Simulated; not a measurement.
**Band extrema and thermoelectric coefficients of BN (3C polytype, cell built by hand)**

Aim: where do the bands of BN (3C polytype, cell built by hand) have their extrema, how heavy are electrons and holes, and what Seebeck coefficient follows?

Calculated with an electronic-structure code; DFT r2SCAN, scalar-relativistic, plane waves, PAW; PAW set soft_1.

**1. The structure**

The structure is cubic, space group F-43m (No. 216). Conventional cell: a = 3.606 Å, b = 3.606 Å, c = 3.606 Å, α = 90.00°, β = 90.00°, γ = 90.00°. B has 4 N at 1.56 Å nearest. Nearest to N lie 4 B at 1.56 Å. Farther neighbours and most contacts between anions are not listed.

As a file:

```cif
data_structure
_symmetry_space_group_name_H-M 'P 1'
_symmetry_Int_Tables_number 1
_cell_length_a 2.5500
_cell_length_b 2.5500
_cell_length_c 2.5500
_cell_angle_alpha 60.000
_cell_angle_beta 60.000
_cell_angle_gamma 60.000
_cell_volume 11.72
loop_
_atom_site_label
_atom_site_type_symbol
_atom_site_fract_x
_atom_site_fract_y
_atom_site_fract_z
_atom_site_occupancy
B1 B 0.00000 0.00000 0.00000 1
N2 N 0.75000 0.75000 0.75000 1
```

**2. A first look on a coarse mesh**

A coarse mesh with broad smearing shows cheaply whether there is a gap and how far the cell is from rest. The later settings follow from it.

File input.yaml:

```yaml
crystal:
  lattice:
    - [0.0, 1.803122, 1.803122]
    - [1.803122, 0.0, 1.803122]
    - [1.803122, 1.803122, 0.0]
  atoms:
    - { symbol: B, position: [0.0, 0.0, 0.0] }
    - { symbol: "N", position: [0.75, 0.75, 0.75] }
kpoints:
  mp_grid: { grid: [8, 8, 8] }
hamiltonian:
  xc: r2scan
  pseudopotentials: { kind: paw, paw: { folder: soft_1 } }
scf:
  occupations: { method: gaussian, width: 0.1 }
output:
  forces: true
  stress: true
  eigenvalues: true
basis:
  ecutwfc: 600.0
```

The run is started by

```console
$ dft run input.yaml --threads 4 --pin off --max-ram 9216MiB --backend cpu --events-out ev --progress --plain --runs-dir out
```

Numbers of over 12 decimals in the logs are rounded to 6 here.

What it wrote:

```text
Engine: dft, x86_64-unknown-linux-gnu
Pseudopotentials: kind: paw
Pseudopotential: B, paw, valence charge 3, recommended cutoff 500 eV (meta_gga), soft_1/B.paw
Pseudopotential: N, paw, valence charge 5, recommended cutoff 500 eV (meta_gga), soft_1/N.paw
Functional definition: r2SCAN
  parameter k0 = 0.174
  parameter k1 = 0.065
  parameter a1 = 4.9479
  exchange = r2scan_x(k0 = k0, k1 = k1, a1 = a1)
  correlation = r2scan_c
Crystal: 2 atoms, lattice volume = 11.725 Å³
Basis set: ecut = 600 eV, 387 PW (Γ), exchange–correlation on 96×96×96 points (64 copies of the dense FFT grid, shifted against one another)
Bands: 8, of which v1, the nominal top of the filled ones, is band 4 counted from 1 (3 counted from 0)
Symmetry: 24 space group operations
Space group: F-43m (ITA 216), of the structure as read, at distance tolerance 2.3e-5 Å
k-points: 29 of 512 (time reversal used)
Non-local potential: B, projectors of the file, l = 0: 2, l = 1: 2, l = 2: 1
Non-local potential: N, projectors of the file, l = 0: 2, l = 1: 2, l = 2: 1
PAW form: soft (Blöchl's): semilocal exchange-correlation on the pseudo side does not see the compensation charge
PAW frozen core: B, regenerated for the run's functional (the file was generated under x = pbe(κ = 0.804, μ = 0.219515), c = pbe(β = 0.066725))
PAW frozen core: N, regenerated for the run's functional (the file was generated under x = pbe(κ = 0.804, μ = 0.219515), c = pbe(β = 0.066725))
PAW one-centre angular grid: B, 302 points (default); XC on 223 of its mesh's 2233 points in the sphere
PAW one-centre angular grid: N, 302 points (default); XC on 160 Gauss nodes
Initial density: superposition of atomic densities (chi_scale 0.1, normalization cell, long waves kept (reshape's long-wave potential 0.00 eV rms))
Initial wavefunctions: pseudopotential atomic-orbital guess
Functional: x = r2scan, c = r2scan; τ floored in thin density (d = 2e-4 eV/Å³)
SCF iter   1: F=—  HF=-544.264365 eV  |F-HF|=—  |Δ(HF+E_count)|=         —  Δρ=1.46e-1  dr2=2.02e0  dr2_τ=4.95e-1  ethr=3.10e-3  ⟨swp⟩=4.3  Hψ=1516  notcnv=0
preconditioner: auto → none  [insulator: Δε(μ)=5.915 eV  Ē_g=21.759 eV  σ=0.100 eV  W_gap=1.00  n_scr=0 (ndim 8)  ℏωp=30.7 eV  f_vac=0.000  D(μ)=0.00/eV (n_scr^D=0)  ε∞_Penn≈3.0]
SCF iter   2: F=—  HF=-543.976465 eV  |F-HF|=—  |Δ(HF+E_count)|=   2.88e-1  Δρ=6.16e-2  dr2=2.20e-1  dr2_τ=5.82e-2  ethr=3.10e-3  ⟨swp⟩=2.1  Hψ=698  notcnv=0
SCF iter   3: F=—  HF=-544.004704 eV  |F-HF|=—  |Δ(HF+E_count)|=   2.82e-2  Δρ=2.52e-2  dr2=3.94e-2  dr2_τ=2.99e-3  ethr=2.75e-3  ⟨swp⟩=2.0  Hψ=348  notcnv=0
SCF iter   4: F=—  HF=-544.010955 eV  |F-HF|=—  |Δ(HF+E_count)|=   6.25e-3  Δρ=2.15e-3  dr2=1.82e-4  dr2_τ=4.06e-5  ethr=4.93e-4  ⟨swp⟩=3.0  Hψ=464  notcnv=0
SCF iter   5: F=—  HF=-544.011074 eV  |F-HF|=—  |Δ(HF+E_count)|=   1.19e-4  Δρ=2.75e-4  dr2=6.09e-6  dr2_τ=3.17e-7  ethr=2.28e-6  ⟨swp⟩=2.4  Hψ=363  notcnv=0
SCF iter   6: F=—  HF=-544.011074 eV  |F-HF|=—  |Δ(HF+E_count)|=   1.54e-8  Δρ=2.11e-5  dr2=2.45e-8  dr2_τ=2.55e-9  ethr=1.25e-9  ⟨swp⟩=4.3  Hψ=1393  notcnv=0
SCF iter   7: F=-544.011074 eV  HF=-544.011074 eV  |F-HF|=7.04e-10  |Δ(HF+E_count)|=   1.33e-8  Δρ=3.42e-6  dr2=1.00e-9  dr2_τ=1.04e-10  ethr=3.07e-10  ⟨swp⟩=2.0  Hψ=804  notcnv=0
SCF 1 converged in 7 iterations: F = -544.011074 eV  dr2 = 1.00e-9
  greatest PAW one-centre occupation: 0.800 electrons in one spin orbital (limit 2), on the N atom at site 1 (counted from 0), in its partial waves of l = 0
SCF converged after 7 iterations
Free energy (F): -544.011074 eV
Harris-Foulkes:  -544.011074 eV  (|F-HF|=7.04e-10)
Internal energy: -544.011074 eV  (E = F + TS)
E sigma→0 (E₀):  -544.011074 eV
Fermi energy:    13.613748 eV
--- Per-component energies (eV) ---
  E_band       = 22.475719
  E_kinetic    = 184.383868
  E_local      = -158.162591  (includes V_loc(G=0)·N_el)
  E_nonlocal   = 41.612110
  E_hartree    = 49.362695
  E_xc         = -92.049615
  E_vxc        = -126.726318  (∫ρ·V_xc dr)
  E_paw        = -209.854749  (= ΣΔE_a)
  E_vpaw       = -24.267222  (= ΣTr[D̂ρ^β])
  E_aug_tail   = 0.000028  (compensation charges beyond the density's cutoff)
  E_vtau       = 6.910062  (kinetic-family band-sum trace: ∫τ·v_τ [+ j·A + Jᵃ·Aᵃ] dr)
  E_ewald      = -359.254811
  E_core_change = -0.048007  (= ΣΔE_core)
  E_smearing   = -0.000000  (= −TS)
  E_closure    = 0.000000  (closes the sum)
  Σ components = -544.011074   (vs F -544.011074, Δ=0.00e0)
--- Forces (eV/Å), atoms counted from 1 ---
  atom   1  B     -0.00000000     0.00000000    -0.00000000
  atom   2  N      0.00000000    -0.00000000    -0.00000000
  max |Σ_I F_I| component: 4.53e-16 eV/Å
--- Stress (GPa, compression-positive) ---
        0.825681       0.000000      -0.000000
       -0.000000       0.825681       0.000000
       -0.000000       0.000000       0.825681
  P = ⅓ Tr σ = 0.8257 GPa (8.257 kbar)
--- Band table (eV; the first three rows and the last of 29) ---
  k-point 0: bands = ["-10.2608", "11.1152", "11.1152", "11.1152", "20.7066", "20.7066", "20.7066", "22.2515"]
  k-point 1: bands = ["-9.8664", "9.1470", "10.7205", "10.7205", "21.0863", "21.3092", "21.3092", "23.5181"]
  k-point 2: bands = ["-8.7245", "5.3686", "9.9401", "9.9401", "21.5195", "22.3057", "22.3057", "25.7494"]
  k-point 28: bands = ["-4.2094", "3.1130", "3.8583", "4.3903", "21.4942", "25.4554", "26.6358", "26.7947"]
```

Wall time 1.4 s (4 threads of Intel Xeon at 2.50GHz (Skylake/Cascade Lake), shared host); peak memory 0.34 GiB.

The column dr2 measures how far the density is from self-consistency, as an energy; F and HF (Harris–Foulkes) agree once it is small.

A gap read on the k-mesh alone can miss the band edges.

Numbers from this step:

```
free energy                         : -544.0111 eV
pressure                            : 0.8257 GPa
energy per atom                     : -272.0055 eV
volume per atom                     : 5.862 Å³/atom
VBM k                               : 0, 0, 0
CBM k                               : 0, -0.5, -0.5
gap on the ground-state mesh        : 4.997 eV
direct gap on the ground-state mesh : 9.591 eV
```

The cell starts near rest (0.8 GPa), and the mesh shows a gap of 5.00 eV.

**3. Relaxing the structure**

Band edges move by tens of meV for each per cent of volume, so cell and ions are relaxed before anything is read from the bands.

input.yaml, the sections that differ from step 2:

```yaml
kpoints:
  mp_grid: { grid: [10, 10, 10] }
scf:
  occupations: { method: gaussian, width: 0.02 }
relax:
  adjacent_minimum: "off"
  f_tol: 0.005
  max_steps: 80
  cell: { stress_tol: 0.05 }
# crystal, hamiltonian, output, basis: as in step 2
```

What it wrote:

```text
[...]
Crystal: 2 atoms, lattice volume = 11.725 Å³
Basis set: ecut = 600 eV, 387 PW (Γ), exchange–correlation on 96×96×96 points (64 copies of the dense FFT grid, shifted against one another)
Bands: 8, of which v1, the nominal top of the filled ones, is band 4 counted from 1 (3 counted from 0)
Symmetry: 24 space group operations
[...]
k-points: 47 of 1000 (time reversal used)
[...]
SCF iter   1: F=—  HF=-544.264500 eV  |F-HF|=—  |Δ(HF+E_count)|=         —  Δρ=1.46e-1  dr2=2.02e0  dr2_τ=4.95e-1  ethr=3.10e-3  ⟨swp⟩=4.9  Hψ=2549  notcnv=0
[...]
SCF iter   7: F=-544.011304 eV  HF=-544.011304 eV  |F-HF|=9.94e-10  |Δ(HF+E_count)|=   1.40e-8  Δρ=4.10e-6  dr2=1.40e-9  dr2_τ=1.69e-10  ethr=3.44e-10  ⟨swp⟩=2.0  Hψ=1312  notcnv=0
SCF 1 converged in 7 iterations: F = -544.011304 eV  dr2 = 1.40e-9
[...]
relax step   1: F+E_penalty+E_count = -544.01130433 eV  Δ(F+E_penalty+E_count) = +0.000e0 eV  max|allowed force component| = 3.238e-16 eV/Å  Δτ_max = 0.0000 Å  P = +0.823 GPa  Ω = 11.725 Å³  (7 SCF iters, dr2 threshold 1.00e-7 eV, accepted)
Crystal: 2 atoms, lattice volume = 11.739 Å³
[...]
iter 1 solved again at ethr=1.07e-7 eV; its pass at ethr=3.10e-3 eV (dr2=8.55e-6 eV) is discarded
[...]
SCF iter   3: F=-544.011349 eV  HF=-544.011349 eV  |F-HF|=1.84e-8  |Δ(HF+E_count)|=   2.85e-8  Δρ=2.94e-5  dr2=8.85e-8  dr2_τ=1.75e-8  ethr=2.50e-9  ⟨swp⟩=5.0  Hψ=1880  notcnv=0
SCF 2 converged in 3 iterations: F = -544.011349 eV  dr2 = 8.85e-8
relax step   2: F+E_penalty+E_count = -544.01134857 eV  Δ(F+E_penalty+E_count) = -4.424e-5 eV  max|allowed force component| = 1.133e-16 eV/Å  Δτ_max = 0.0000 Å  P = +0.345 GPa  Ω = 11.739 Å³  energy of the carried Pulay correction = -7.772e-6 eV  (3 SCF iters, dr2 threshold 2.00e-7 eV, accepted)
Crystal: 2 atoms, lattice volume = 11.749 Å³
[...]
SCF iter   3: F=-544.011354 eV  HF=-544.011354 eV  |F-HF|=1.31e-8  |Δ(HF+E_count)|=   2.40e-9  Δρ=2.53e-5  dr2=6.52e-8  dr2_τ=1.31e-8  ethr=2.50e-9  ⟨swp⟩=5.0  Hψ=1879  notcnv=0
SCF 3 converged in 3 iterations: F = -544.011354 eV  dr2 = 6.52e-8
relax step   3: F+E_penalty+E_count = -544.01135404 eV  Δ(F+E_penalty+E_count) = -5.472e-6 eV  max|allowed force component| = 1.295e-16 eV/Å  Δτ_max = 0.0000 Å  P = +0.000 GPa  Ω = 11.749 Å³  energy of the carried Pulay correction = -1.338e-5 eV  (3 SCF iters, dr2 threshold 2.00e-7 eV, accepted)
[...]
SCF iter   4: F=-544.011368 eV  HF=-544.011368 eV  |F-HF|=9.44e-12  |Δ(HF+E_count)|=  2.52e-10  Δρ=6.50e-7  dr2=1.55e-11  dr2_τ=3.19e-12  ethr=1.00e-12  ⟨swp⟩=4.0  Hψ=1664  notcnv=0
SCF 4 converged in 4 iterations: F = -544.011368 eV  dr2 = 1.55e-11
relax step   4: F+E_penalty+E_count = -544.01136818 eV  Δ(F+E_penalty+E_count) = -1.414e-5 eV  max|allowed force component| = 1.023e-16 eV/Å  Δτ_max = 0.0000 Å  P = -0.000 GPa  Ω = 11.749 Å³  stress off target by 7.51e-5 GPa  SCF on the basis re-selected at this cell (its energy is not comparable with the rows above)  (4 SCF iters)
basis re-selected at this cell: Δ(F+E_penalty+E_count) = -1.414e-5 eV, ΔP = -0.001 GPa vs the last step (what re-selecting the basis moved, of the pressure what is left beyond the Pulay correction that the steps carried, after the strain that the cell walked since its last selection, with what the two solves' SCF thresholds leave and, on support functions, any second-order correction that the steps lacked; it is no m [...]
SCF converged after 4 iterations
Free energy (F): -544.011368 eV
[...]
Internal energy: -544.011368 eV  (E = F + TS)
E sigma→0 (E₀):  -544.011368 eV
Fermi energy:    13.578414 eV
[...]
--- Stress (GPa, compression-positive) ---
       -0.000075       0.000000      -0.000000
        0.000000      -0.000075       0.000000
       -0.000000       0.000000      -0.000075
  P = ⅓ Tr σ = -0.0001 GPa (-0.001 kbar)
--- Band table (eV; the first three rows and the last of 47) ---
[...]
--- Relaxed structure (3 steps of the walk, 3 accepted, 1 SCFs on fresh bases) ---
  F+E_penalty+E_count = -544.01136818 eV   max|allowed force component| = 1.023e-16 eV/Å   (the final SCF, on the basis selected at the relaxed cell)
  cell:  # Å, volume = 11.7494 Å³
    - [0, 1.804383, 1.804383]
    - [1.804383, 0, 1.804383]
    - [1.804383, 1.804383, 0]
  atoms:
    - { symbol: B, position: [0, 0, 0] }
    - { symbol: N, position: [0.75, 0.75, 0.75] }
```

The job ended after 5.7 s (4 threads; peak memory 0.37 GiB; 17 s of CPU time).

Little changed from the start: no atom moved by 0.005 Å and no cell edge by 0.1 %.

This step gave:

```yaml
free_energy: -544.0114 eV
pressure: -7.51e-5 GPa
energy_per_atom: -272.0057 eV
volume_per_atom: 5.875 Å³/atom
gap_on_the_ground_state_mesh: 4.994 eV
direct_gap_on_the_ground_state_mesh: 9.581 eV
```

**4. Tight relaxation**

The runs that follow take small differences, which need a base closer to rest than an ordinary relaxation gives.

input.yaml, the sections that differ from step 3:

```yaml
crystal:
  lattice:
    - [0.0, 1.8043826694, 1.8043826694]
    - [1.8043826694, 0.0, 1.8043826694]
    - [1.8043826694, 1.8043826694, 0.0]
  atoms:
    - { symbol: B, position: [0.0, 0.0, 0.0] }
    - { symbol: "N", position: [0.75, 0.75, 0.75] }
scf:
  occupations: { method: fixed }
relax:
  adjacent_minimum: "off"
  f_tol: 0.001
  max_steps: 60
  cell: { stress_tol: 0.01 }
# kpoints, hamiltonian, output, basis: as in step 3
```

What it wrote:

```text
[...]
Crystal: 2 atoms, lattice volume = 11.749 Å³
Basis set: ecut = 600 eV, 387 PW (Γ), exchange–correlation on 96×96×96 points (64 copies of the dense FFT grid, shifted against one another)
Bands: 8, of which v1, the nominal top of the filled ones, is band 4 counted from 1 (3 counted from 0)
Symmetry: 24 space group operations
[...]
k-points: 47 of 1000 (time reversal used)
[...]
P = ⅓ Tr σ = -0.0000 GPa (-0.000 kbar)
--- Band table (eV; the first three rows and the last of 47) ---
[...]
--- Relaxed structure (1 steps of the walk, 1 accepted, 1 SCFs on fresh bases) ---
[...]
cell:  # Å, volume = 11.7494 Å³
    - [0.0, 1.8043826694, 1.8043826694]
    - [1.8043826694, 0.0, 1.8043826694]
    - [1.8043826694, 1.8043826694, 0.0]
  atoms:
    - { symbol: B, position: [0.0, 0.0, 0.0] }
    - { symbol: N, position: [0.750000, 0.750000, 0.750000] }
[key lines of the parts left out:]
SCF converged after 4 iterations
Free energy (F): -544.011368 eV
Fermi energy:    11.081175 eV
```

Wall time 3.2 s (4 threads); peak memory 0.37 GiB; 9.4 s of CPU time.

Little changed from the start: no atom moved by 0.005 Å and no cell edge by 0.1 %.

This step gave:

```yaml
pressure: -1.75e-5 GPa
```

**5. Band mesh and path**

Transport needs the bands over the whole zone. They are solved at fixed density on 18×18×18 points, with empty bands.

input.yaml, the sections that differ from step 4:

```yaml
kpoints:
  mp_grid: { grid: [10, 10, 10] }
  band_path:
    path:
      - [[0.0, 0.0, 0.0], [-0.5, -0.5, 0.0], [-0.375, -0.375, 0.25]]
      - [[-0.375, 0.0, 0.375], [0.0, 0.0, 0.0], [0.0, 0.0, 0.5], [-0.5, -0.25, 0.25], [-0.5, -0.5, 0.0]]
    npoints: 8
scf:
  occupations: { method: gaussian, width: 0.01 }
  n_extra_bands: 8
output:
  eigenvalues: true
  boltztrap: { nscf_kmesh: [18, 18, 18] }
checkpoint:
  read: start.run
  write: ck
  compress: false
  write_wavefunctions: false
  write_every: 100000
# crystal, hamiltonian, basis: as in step 4
# relax: removed
```

What it wrote:

```text
[...]
Crystal: 2 atoms, lattice volume = 11.749 Å³
Basis set: ecut = 600 eV, 387 PW (Γ), exchange–correlation on 96×96×96 points (64 copies of the dense FFT grid, shifted against one another)
Bands: 12, of which v1, the nominal top of the filled ones, is band 4 counted from 1 (3 counted from 0)
Symmetry: 24 space group operations
[...]
k-points: 47 of 1000 (time reversal used)
[...]
SCF iter   1: F=—  HF=-544.011368 eV  |F-HF|=—  |Δ(HF+E_count)|=         —  Δρ=6.17e-8  dr2=3.55e-13  dr2_τ=6.40e-14  ethr=3.74e-9  ⟨swp⟩=3.0  Hψ=5080  notcnv=0
eigensolver tolerance schedule: the retry pair's looser diagonalisation over-reported the residual by 843889.44 of it (diagonalisation noise at an unbounded share of the residual, at the tolerance the schedule requests for it); recorded, not acted on — ethr = c·dr2/N_el stays at c = 1.0e-1
[...]
SCF iter   2: F=-544.011368 eV  HF=-544.011368 eV  |F-HF|=2.27e-13  |Δ(HF+E_count)|=  1.11e-10  Δρ=4.60e-8  dr2=1.39e-13  dr2_τ=6.99e-14  ethr=1.00e-12  ⟨swp⟩=2.5  Hψ=1188  notcnv=0
SCF 1 converged in 2 iterations: F = -544.011368 eV  dr2 = 1.39e-13
[...]
NSCF: frozen V_eff on 50 k-points
[...]
SCF converged after 2 iterations
Free energy (F): -544.011368 eV
[...]
Internal energy: -544.011368 eV  (E = F + TS)
E sigma→0 (E₀):  -544.011368 eV
Fermi energy:    13.578414 eV
[...]
--- Band table (eV; the first three rows and the last of 47) ---
  k-point 0: bands = [-10.2704, 11.0812, 11.0812, 11.0812, 20.6622, 20.6622, 20.6622, 22.1813, ... 4 higher]
  k-point 1: bands = [-10.0177, 9.7508, 10.8183, 10.8183, 20.9427, 21.0668, 21.0668, 23.0294, ... 4 higher]
  k-point 2: bands = [-9.2752, 6.9052, 10.2248, 10.2248, 21.2977, 21.9037, 21.9037, 24.8393, ... 4 higher]
  k-point 46: bands = [-4.2640, 2.7791, 4.2157, 4.5044, 20.5679, 24.9688, 26.2818, 28.2472, ... 4 higher]
```

Run time: 3.8 s. Hardware: 4 threads; peak memory 0.33 GiB.

Electronic bands along the path, in eV, zero at the Fermi level of the run; v1 is the highest filled band, c1 the lowest empty one:

| point | v3 | v2 | v1 | c1 |
| --- | --- | --- | --- | --- |
| Γ | -2.50 | -2.50 | -2.50 | 7.08 |
| halfway | -6.72 | -5.63 | -5.63 | 4.95 |
| X | -11.85 | -7.62 | -7.62 | 2.50 |
| halfway | -11.63 | -8.70 | -7.39 | 3.48 |
| U | -11.03 | -10.43 | -6.75 | 5.03 |
| jump to K | -11.03 | -10.43 | -6.75 | 5.03 |
| halfway | -8.52 | -6.58 | -3.66 | 8.96 |
| Γ | -2.50 | -2.50 | -2.50 | 7.08 |
| halfway | -8.23 | -3.67 | -3.67 | 7.88 |
| L | -13.62 | -4.52 | -4.52 | 8.33 |
| halfway | -12.59 | -7.55 | -6.08 | 7.86 |
| W | -10.49 | -9.74 | -9.21 | 7.87 |
| halfway | -11.41 | -8.47 | -8.46 | 4.63 |
| X | -11.85 | -7.62 | -7.62 | 2.50 |

The electronic bands as a text plot (rows in eV, shown from -10.5 to 8.5 only):

```
    8.1 |                     ++ ++         ++++++  +++++++
    7.3 |+                  ++     +++++++++               +
    6.5 | +++              +                                +
    5.7 |    +
    4.9 |     ++         ++                                  +
    4.1 |       ++      +                                     +
    3.4 |         +    +                                       +
    2.6 |          ++++                                         +
    1.8 |
    1.0 |
    0.2 |
   -0.6 |
   -1.4 |
   -2.2 |*                           ***
   -3.0 | *                      *****  ****
   -3.8 |  **                   *  **       ***
   -4.6 |    *                **   **    **    ******
   -5.4 |    ***            **   **                 **
   -6.1 |       **         *               *         **
   -6.9 |     **  *     ***     ***                    *
   -7.7 |          *****      **                      * *     ***
   -8.5 |       **     *        *           *          * *   **
   -9.3 |               *   **                          * ***
  -10.1 |         *      ***  **             **          **
         Γ           X  U|K            Γ         L        W     X
```

On this path the gap is indirect, 4.99 eV, with the valence top at Γ and the conduction bottom at X. The least direct gap is 9.58 eV.

[end of part 1 of 2]

[Launcher and loader lines and one remark on files are left out of these logs.]

[Logs are printed without paths, hosts, clocks, repeated set-up lines and the standing remarks that a program may print on its own settings, such as how far it seeks lower states.]

[Hosts, paths, dates, database ids (printed as entryN), source tags and the programs' standing remarks are cut or masked in the printed files.]
